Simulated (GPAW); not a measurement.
# FeGe (P6/mmm): the Ge K absorption edge, part 2 of 4

Wanted: the Ge K-edge spectrum of FeGe (P6/mmm), site by site, with its photon-energy scale.

GPAW 26.7.0; X-ray absorption from dipole matrix elements to empty bands, plane-wave PAW LDA.

So far. Step 2 (Ground state of the crystal): The mesh shows no gap, so the system is treated as a metal and the core electron is put at the Fermi level (neutral cell). Step 3 (Spectrum without a core hole, Ge atom 1): Main maxima below 30 eV (height): 4.2 eV (1.86), 9.8 eV (1.13) and 27.4 eV (0.79). A K edge sees empty p states on the absorber.

## Step 4: Spectrum without a core hole, Ge atom 3

Without a hole the spectrum is the empty density of states of the right symmetry on the absorber, weighted by matrix elements. It needs only the small cell and serves as the baseline. The data set with a hole of occupation 0 only carries the core orbital.

The absorber has 6 Fe at 2.50 Å (6-fold, site symmetry 6/mmm).

xas.py

```python
import numpy as np
from ase import Atoms
from ase.parallel import parprint, paropen
from gpaw import GPAW, PW, FermiDirac, Mixer, MixerDif, setup_paths
from gpaw.test import gen
setup_paths.insert(0, '.')
gen('Ge', name='nch1s', xcname='LDA', corehole=(1, 0, 0), write_xml=True)
from gpaw.mpi import world
world.barrier()

atoms = Atoms('Ge3Fe3',
    cell=[[4.99760234, 0, 0],
     [-2.49880117, 4.32805058, 0],
     [0, 0, 4.11576135]],
    scaled_positions=[[0.66666667, 0.33333333, 0.5],
     [0.33333333, 0.66666667, 0.5],
     [0, 0, 0],
     [0, 0.5, 0],
     [0.5, 0.5, 0],
     [0.5, 0, 0]],
    magmoms=[0.0, 0.0, 0.0, 4.0, 4.0, 4.0],
    pbc=True)
atoms.calc = calc = GPAW(legacy_gpaw=True, mode=PW(430, force_complex_dtype=True), xc='LDA', setups={2: 'nch1s'},
    kpts={'size': (8, 8, 8), 'gamma': True}, occupations=FermiDirac(0.1),
    charge=0, mixer=MixerDif(0.05, 8, 50), maxiter=150,
    convergence={'density': 0.0001, 'eigenstates': 1e-6}, txt='scf.txt')
energy = atoms.get_potential_energy() + calc.get_reference_energy()
ef = calc.get_fermi_level()
out = dict(energy=energy, fermi=ef, forces=atoms.get_forces().tolist(), magmoms=atoms.get_magnetic_moments().tolist())
parprint(f'all-electron energy {energy:.4f} eV, Fermi level {ef:.4f} eV')
ev = np.array([[calc.get_eigenvalues(k, s) for k in range(len(calc.get_ibz_k_points()))] for s in range(calc.get_number_of_spins())])
out['homo'], out['lumo'], out['counts'] = ev[ev < ef].max(), ev[ev > ef].min(), sorted(set((ev < ef).sum((0, 2)).tolist()))
out['filled'] = (ev[:, 0] < ef).sum(1).tolist()

from ase.units import Ha
from gpaw.xas import dipole_matrix_elements
nb = int(calc.get_number_of_electrons() / 2) + 71
top, nb = nb, nb + 8 + nb // 12
nscf = calc.fixed_density(kpts={'size': (4, 4, 4), 'gamma': True}, nbands=nb,
    convergence={'bands': top, 'eigenstates': 5e-3}, maxiter=60, txt='nscf.txt')
cell = atoms.cell.array
ops = [cell.T @ U.T @ np.linalg.inv(cell.T) for U in nscf.wfs.kd.symmetry.op_scc]
E = np.arange(-25, 34, 0.1)
fwhm = np.interp(E, [4, 25], [1.96, 3.5])
Y, X, zero, highest = 0, 0, 1e9, 1e9
for spin in range(nscf.get_number_of_spins()):
    wfs = nscf.wfs
    mine = wfs.bd.get_slice()  # this rank's bands
    A = dipole_matrix_elements(wfs.setups[2])
    eps = np.zeros((wfs.kd.nibzkpts, nb))
    d = np.zeros((3, A.shape[1], wfs.kd.nibzkpts, nb), complex)
    for kpt in wfs.kpt_u:
        if kpt.s == spin and 2 in kpt.P_ani:
            eps[kpt.k, mine] = kpt.eps_n * Ha
            d[:, :, kpt.k, mine] = (kpt.weight * wfs.nspins / 2) ** 0.5 * np.inner(A, kpt.P_ani[2])
    world.sum(eps)
    world.sum(d)
    T = np.einsum('amkn,bmkn->abkn', d, d.conj()).real
    T = sum(np.einsum('ai,ijkn,bj->abkn', R, T, R) for R in ops) / len(ops)
    empty = eps > ef
    zero, highest = min(zero, eps[empty].min()), min(highest, eps[:, top - 1].min())
    lines = [(eps, T, empty)] if spin == 0 else lines + [(eps, T, empty)]
for eps, T, empty in lines:
    f = np.einsum('aakn->akn', T).reshape(3, -1)
    x = eps.ravel() - zero
    w = np.interp(x, E, fwhm) / 2.35482
    g = np.exp(-0.5 * ((E[:, None] - x) / w) ** 2) / (w * (2 * np.pi) ** 0.5)
    Y = Y + (f * empty.ravel()) @ g.T
    X = X + (f * ~empty.ravel()) @ g.T
out.update(E=E.round(2).tolist(), xas=Y.tolist(), xes=X.tolist(), zero=zero, valid=highest - zero, nk=len(eps), nb=nb)
for i in range(0, len(E), 10):
    parprint(f'{E[i]:7.2f}', *(f'{v:10.3e}' for v in Y[:, i]))
import json
with paropen('out.json', 'w') as f:
    json.dump(out, f)
```

The run is started by

```sh
$ OMP_NUM_THREADS=1 mpirun -n 4 gpaw python xas.py
```

Numbers of over 12 decimals in the logs are rounded to 6 here.

The log of the run:

```text
Input parameters:
  convergence: {density: 0.0001,
                eigenstates: 1e-06}
  kpts: {gamma: True,
         size: (8, 8, 8)}
  maxiter: 150
  mixer: {backend: pulay,
          beta: 0.05,
          method: difference,
          nmaxold: 8,
          weight: 50}
  mode: {ecut: 430.0,
         force_complex_dtype: True,
         name: pw}
  occupations: {fixmagmom: False,
                name: fermi-dirac,
[...]
4s:      -0.438785    -0.439067
4p:      -0.148734    -0.148919
*d:                    0.033272
*f:                    0.068661
-------------------------------
all-electron energy -274774.0574 eV, Fermi level 8.7049 eV
 -25.00 2.068e-206 2.063e-206 1.273e-204
 -24.00 4.995e-191 4.985e-191 2.946e-189
 -23.00 2.858e-176 2.852e-176 1.613e-174
 -22.00 3.872e-162 3.865e-162 2.087e-160
[...]
32.00  1.931e-07  1.931e-07  1.974e-07
  33.00  1.803e-07  1.803e-07  1.705e-07
[key lines of the parts left out:]
Converged after 18 iterations.
Dipole moment: (-0.000000, 0.000000, -0.000000) |e|*Ang
Free energy:    -46.874269
Fermi level: 8.70485
```

Wall time 51 s (4 MPI ranks of Intel Xeon 6975P-C (Granite Rapids), shared host); peak memory 0.39 GiB; 3.4 min of CPU time.

The Ge K spectrum, Ge atom 3, no core hole (energy from the lowest empty level; intensity scaled to a mean of 1 over the first 20 eV; polarised curves are means over the symmetry-equivalent atoms):

```csv
E (eV),isotropic,ε ⊥ c,ε ∥ c
-2.0,0.00,0.00,0.01
-1.5,0.02,0.01,0.05
-1.0,0.08,0.03,0.18
-0.5,0.23,0.09,0.52
0.0,0.50,0.20,1.09
0.5,0.83,0.34,1.81
1.0,1.13,0.49,2.41
1.5,1.32,0.63,2.71
2.0,1.43,0.76,2.77
2.5,1.49,0.92,2.61
3.0,1.49,1.11,2.25
3.5,1.43,1.26,1.76
4.0,1.30,1.30,1.31
4.5,1.10,1.18,0.96
5.0,0.88,0.98,0.67
5.5,0.71,0.83,0.49
6.0,0.64,0.75,0.41
6.5,0.63,0.72,0.45
7.0,0.65,0.71,0.54
7.5,0.69,0.72,0.62
8.0,0.71,0.74,0.65
8.5,0.70,0.75,0.61
9.0,0.68,0.74,0.56
9.5,0.69,0.75,0.57
10.0,0.74,0.80,0.63
10.5,0.85,0.91,0.72
11.0,0.96,1.04,0.78
11.5,1.03,1.16,0.77
12.0,1.06,1.22,0.72
12.5,1.05,1.24,0.66
13.0,1.04,1.24,0.65
13.5,1.07,1.26,0.71
14.0,1.13,1.29,0.81
14.5,1.20,1.33,0.95
15.0,1.25,1.34,1.08
15.5,1.27,1.32,1.16
16.0,1.23,1.27,1.17
16.5,1.15,1.18,1.10
17.0,1.06,1.07,1.03
17.5,0.97,0.96,0.98
18.0,0.91,0.88,0.99
18.5,0.89,0.83,1.02
19.0,0.89,0.81,1.04
19.5,0.89,0.82,1.02
20.0,0.89,0.84,0.98
20.5,0.88,0.86,0.93
21.0,0.86,0.85,0.89
21.5,0.84,0.84,0.85
22.0,0.81,0.81,0.81
22.5,0.78,0.79,0.77
23.0,0.76,0.77,0.72
23.5,0.73,0.75,0.68
24.0,0.70,0.73,0.64
24.5,0.68,0.71,0.61
25.0,0.66,0.69,0.60
25.5,0.65,0.68,0.59
26.0,0.65,0.67,0.61
26.5,0.66,0.67,0.64
27.0,0.68,0.67,0.69
27.5,0.70,0.66,0.76
28.0,0.72,0.65,0.84
28.5,0.74,0.64,0.92
29.0,0.75,0.63,0.99
29.5,0.76,0.63,1.01
30.0,0.75,0.63,0.99
30.5,0.73,0.64,0.93
31.0,0.71,0.65,0.84
31.5,0.68,0.65,0.74
```

Main maxima below 30 eV (height): 2.8 eV (1.50), 8.2 eV (0.71), 15.4 eV (1.27) and 29.4 eV (0.76). 

The same matrix elements for filled bands give the Ge K emission of Ge atom 3 (ground-state approximation; energy from the lowest empty level, largest value 1):

```
E (eV)  emission
-24.00      0.00
-23.25      0.00
-22.50      0.00
-21.75      0.00
-21.00      0.00
-20.25      0.00
-19.50      0.00
-18.75      0.00
-18.00      0.00
-17.25      0.00
-16.50      0.00
-15.75      0.00
-15.00      0.00
-14.25      0.00
-13.50      0.00
-12.75      0.00
-12.00      0.01
-11.25      0.01
-10.50      0.02
 -9.75      0.02
 -9.00      0.01
 -8.25      0.01
 -7.50      0.02
 -6.75      0.08
 -6.00      0.23
 -5.25      0.47
 -4.50      0.72
 -3.75      0.92
 -3.00      1.00
 -2.25      0.83
 -1.50      0.51
 -0.75      0.25
  0.00      0.13
  0.75      0.05
  1.50      0.01
  2.25      0.00
  3.00      0.00
```

Emission maxima: -3.2 eV (1.00).

## Step 5: Supercell without a hole, the energy reference

The photon energy needs a difference of total energies, so the cell and mesh of the coming hole run are first run without a hole.

scf.py

```python
import numpy as np
from ase import Atoms
from ase.parallel import parprint, paropen
from gpaw import GPAW, PW, FermiDirac, Mixer, MixerDif, setup_paths
from gpaw.test import gen
setup_paths.insert(0, '.')
gen('Ge', name='nch1s', xcname='LDA', corehole=(1, 0, 0), write_xml=True)
from gpaw.mpi import world
world.barrier()

atoms = Atoms('Ge9Fe9',
    cell=[[-2.49880117, 4.32805058, 4.11576135],
     [-2.49880117, -4.32805058, 4.11576135],
     [4.99760234, 0, 4.11576135]],
    scaled_positions=[[0.16666667, 0.83333333, 0.5],
     [0.5, 0.16666667, 0.83333333],
     [0.83333333, 0.5, 0.16666667],
     [0.5, 0.83333333, 0.16666667],
     [0.83333333, 0.16666667, 0.5],
     [0.16666667, 0.5, 0.83333333],
     [0, 0, 0],
     [0.33333333, 0.33333333, 0.33333333],
     [0.66666667, 0.66666667, 0.66666667],
     [0.33333333, 0.83333333, 0.83333333],
     [0.66666667, 0.16666667, 0.16666667],
     [0, 0.5, 0.5],
     [0.16666667, 0.66666667, 0.16666667],
     [0.5, 0, 0.5],
     [0.83333333, 0.33333333, 0.83333333],
     [0.83333333, 0.83333333, 0.33333333],
     [0.16666667, 0.16666667, 0.66666667],
     [0.5, 0.5, 0]],
    magmoms=[0.0, 0.0, 0.0, 0.0, 0.0, 0.0, 0.0, 0.0, 0.0, 4.0, 4.0, 4.0, 4.0, 4.0, 4.0, 4.0, 4.0, 4.0],
    pbc=True)
atoms.calc = calc = GPAW(legacy_gpaw=True, mode=PW(430, force_complex_dtype=True), xc='LDA', setups={0: 'nch1s'},
    kpts={'size': (3, 3, 3), 'gamma': True}, occupations=FermiDirac(0.1),
    charge=0, mixer=MixerDif(0.05, 8, 50), maxiter=150,
    convergence={'density': 0.0001, 'eigenstates': 1e-6}, txt='scf.txt')
energy = atoms.get_potential_energy() + calc.get_reference_energy()
ef = calc.get_fermi_level()
out = dict(energy=energy, fermi=ef, forces=atoms.get_forces().tolist(), magmoms=atoms.get_magnetic_moments().tolist())
parprint(f'all-electron energy {energy:.4f} eV, Fermi level {ef:.4f} eV')
ev = np.array([[calc.get_eigenvalues(k, s) for k in range(len(calc.get_ibz_k_points()))] for s in range(calc.get_number_of_spins())])
out['homo'], out['lumo'], out['counts'] = ev[ev < ef].max(), ev[ev > ef].min(), sorted(set((ev < ef).sum((0, 2)).tolist()))
out['filled'] = (ev[:, 0] < ef).sum(1).tolist()
import json
with paropen('out.json', 'w') as f:
    json.dump(out, f)
```

The run is started by

```sh
$ OMP_NUM_THREADS=1 mpirun -n 4 gpaw python scf.py
```

The log of the run:

```text
Input parameters:
  convergence: {density: 0.0001,
                eigenstates: 1e-06}
  kpts: {gamma: True,
         size: (3, 3, 3)}
  maxiter: 150
  mixer: {backend: pulay,
          beta: 0.05,
          method: difference,
          nmaxold: 8,
          weight: 50}
  mode: {ecut: 430.0,
         force_complex_dtype: True,
         name: pw}
  occupations: {fixmagmom: False,
                name: fermi-dirac,
[...]
4s(2) :    -0.438785     1.111852
*s    :     0.561215
4p(2) :    -0.148734     1.010717
*p    :     0.851266
*d    :     0.000000
--------------------------------

Diagonalizing with gridspacing h=0.050

state   all-electron     PAW
-------------------------------
4s:      -0.438785    -0.439067
4p:      -0.148734    -0.148919
*d:                    0.033272
*f:                    0.068661
-------------------------------
all-electron energy -824322.1647 eV, Fermi level 8.7048 eV
[key lines of the parts left out:]
Converged after 22 iterations.
Dipole moment: (-0.000000, 0.000000, 0.000000) |e|*Ang
Free energy:   -140.609627
Fermi level: 8.70485
```

Wall time 53 s (4 MPI ranks); peak memory 0.37 GiB.

Reference energy: -824322.165 eV with the cores included.

(Continued in part 3 of 4.)

[Banner, clock and machine lines of the logs are left out without a mark of their own.]

[Logs are printed without paths, hosts, clocks, repeated set-up lines and the standing remarks that a program may print on its own settings, such as how far it seeks lower states.]

[Hosts, paths, dates, database ids (printed as entryN), source tags and the programs' standing remarks are cut or masked in the printed files.]

[Lists of maxima count a maximum above −3 eV only where it reaches 4 % of the highest in the window and stands out from its surroundings by 2 % of it (1.5 % where it reaches 55 %); shoulders and weaker maxima are passed over, and of the rest the first, up to two pre-edge ones and the few strongest are named.]
